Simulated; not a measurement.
# Which settings does a film's induced dipole need? Li2Se (111); SrTiO3 (001), SrO faces; Li2O (111); and others

Insulating films are put in a field, and one input is changed at a time (r2SCAN brings its own, higher cutoff). Which short cuts are safe at the 1 % level, and how do they compare with the choice of functional?

Set-up. Plane waves with PAW datasets (the program's set soft_2). Unrelaxed symmetric films; the reference is PBE at the default cutoff, the mesh listed, 18 Å of vacuum, 0.1 V/Å and an SCF threshold of 1e-10 eV. It gives the electronic response, atoms held, as p/(ε₀AE) in Å: induced dipole p over cell area A and outer field E, the thickness of a perfect conductor with that dipole. The other columns give the change in per cent.

The runs side by side:

| film | mesh | reference (Å) | 250 eV | 2×2 mesh (2×1 if oblong) | 10 Å vacuum | 0.3 V/Å | threshold 1e-4 | threshold 1e-6 | LDA | r2SCAN |
| --- | --- | --- | --- | --- | --- | --- | --- | --- | --- | --- |
| Li2Se (111) | 6×6 | 8.91 | −0.1 | +2.4 | −0.2 | +0.2 | +0.1 | 0.0 | +0.3 | −2.5 |
| SrTiO3 (001), SrO faces | 8×8 | 9.33 | +0.2 | +3.3 | −0.6 | +0.4 | +1.3 | 0.0 | −0.6 | −2.9 |
| Li2O (111) | 12×12 | 6.68 | +0.8 | +6.1 | −0.3 | +0.3 | +0.6 | 0.0 | −0.7 | −3.5 |
| LiH (001) | 10×10 | 8.58 | +0.2 | +4.3 | −0.1 | +0.1 | −0.1 | +0.1 | +2.4 | −3.3 |
| KF (001) | 8×8 | 6.84 | −0.6 | +0.2 | 0.0 | +0.1 | −0.1 | 0.0 | +1.4 | −3.6 |
| KI (001) | 6×6 | 11.78 | 0.0 | +0.5 | −0.2 | +0.1 | 0.0 | 0.0 | +1.0 | −2.6 |
| NaCl (001) | 8×8 | 8.78 | 0.0 | +1.0 | 0.0 | +0.1 | 0.0 | 0.0 | +1.8 | −2.9 |

**Reading.** Within 1 % on every film: 250 eV, 10 Å vacuum, 0.3 V/Å and threshold 1e-6. The riskiest is “2×2 mesh (2×1 if oblong)”, off by up to 6.1 % (Li2O (111)). LDA moves the result by −0.7 to +2.4 % and r2SCAN by −3.6 to −2.5 %. So the step from PBE to r2SCAN outweighs every short cut but “2×2 mesh (2×1 if oblong)”, by the largest changes.

Caveats: Occupations are fixed; runs at Γ alone were made too and are not listed, nor are films whose bands come near to overlapping. An ε taken from such thicknesses carries their relative error times about ε − 1. Perovskites are taken as ideal cubic. Each short cut was tried alone. The table is a selection: not every member that was run is listed.

Measured cost of this study's runs, whether or not they are used above (SCF), on shared hosts:

| level | formula | atoms | k-mesh | cutoff | hardware | runs | wall time |
| --- | --- | --- | --- | --- | --- | --- | --- |
| PBE | Li2Se | 9 | 1×1×1 to 12×12×1 | 250 eV to 1170.1 eV | 2 threads of Arm Neoverse V1 | 19 | 1.5 to 36 s each |
| LDA | Li2Se | 9 | 6×6×1 | 420 eV | 2 threads of Arm Neoverse V1 | 1 | 8.2 s |
| r2SCAN | Li2Se | 9 | 6×6×1 | 500 eV | 2 threads of Arm Neoverse V1 | 1 | 22 s |
| PBE | Sr3Ti2O7 | 12 | 1×1×1 to 16×16×1 | 250 eV to 1380 eV | 4 threads of Arm Neoverse V2 | 19 | 1.4 to 79 s each |
| LDA | Sr3Ti2O7 | 12 | 8×8×1 | 420 eV | 4 threads of Arm Neoverse V2 | 1 | 15 s |
| r2SCAN | Sr3Ti2O7 | 12 | 8×8×1 | 500 eV | 4 threads of Arm Neoverse V2 | 1 | 25 s |
| PBE | Li2O; LiH | 9 to 10 | 1×1×1 to 24×24×1 | 250 eV to 1380 eV | 2 threads of Arm Neoverse V2 | 38 | 0.51 to 46 s each |
| LDA | Li2O; LiH | 9 to 10 | 10×10×1 to 12×12×1 | 420 eV | 2 threads of Arm Neoverse V2 | 2 | 4.9 to 7.2 s each |
| r2SCAN | Li2O; LiH | 9 to 10 | 10×10×1 to 12×12×1 | 500 eV | 2 threads of Arm Neoverse V2 | 2 | 12 to 18 s each |
| PBE | KF; KI | 10 | 1×1×1 to 16×16×1 | 250 eV to 1500 eV | 4 threads of AMD EPYC 9R45 (Zen 5) | 38 | 0.53 to 28 s each |
| LDA | KF; KI | 10 | 6×6×1 to 8×8×1 | 420 eV | 4 threads of AMD EPYC 9R45 (Zen 5) | 2 | 3.6 to 6.7 s each |
| r2SCAN | KF; KI | 10 | 6×6×1 to 8×8×1 | 500 eV | 4 threads of AMD EPYC 9R45 (Zen 5) | 2 | 6.9 to 13 s each |
| PBE | NaCl | 10 | 1×1×1 to 16×16×1 | 250 eV to 1440 eV | 4 threads of Intel Xeon 6975P-C (Granite Rapids) | 19 | 0.71 to 41 s each |
| LDA | NaCl | 10 | 8×8×1 | 420 eV | 4 threads of Intel Xeon 6975P-C (Granite Rapids) | 1 | 4.6 s |
| r2SCAN | NaCl | 10 | 8×8×1 | 500 eV | 4 threads of Intel Xeon 6975P-C (Granite Rapids) | 1 | 12 s |
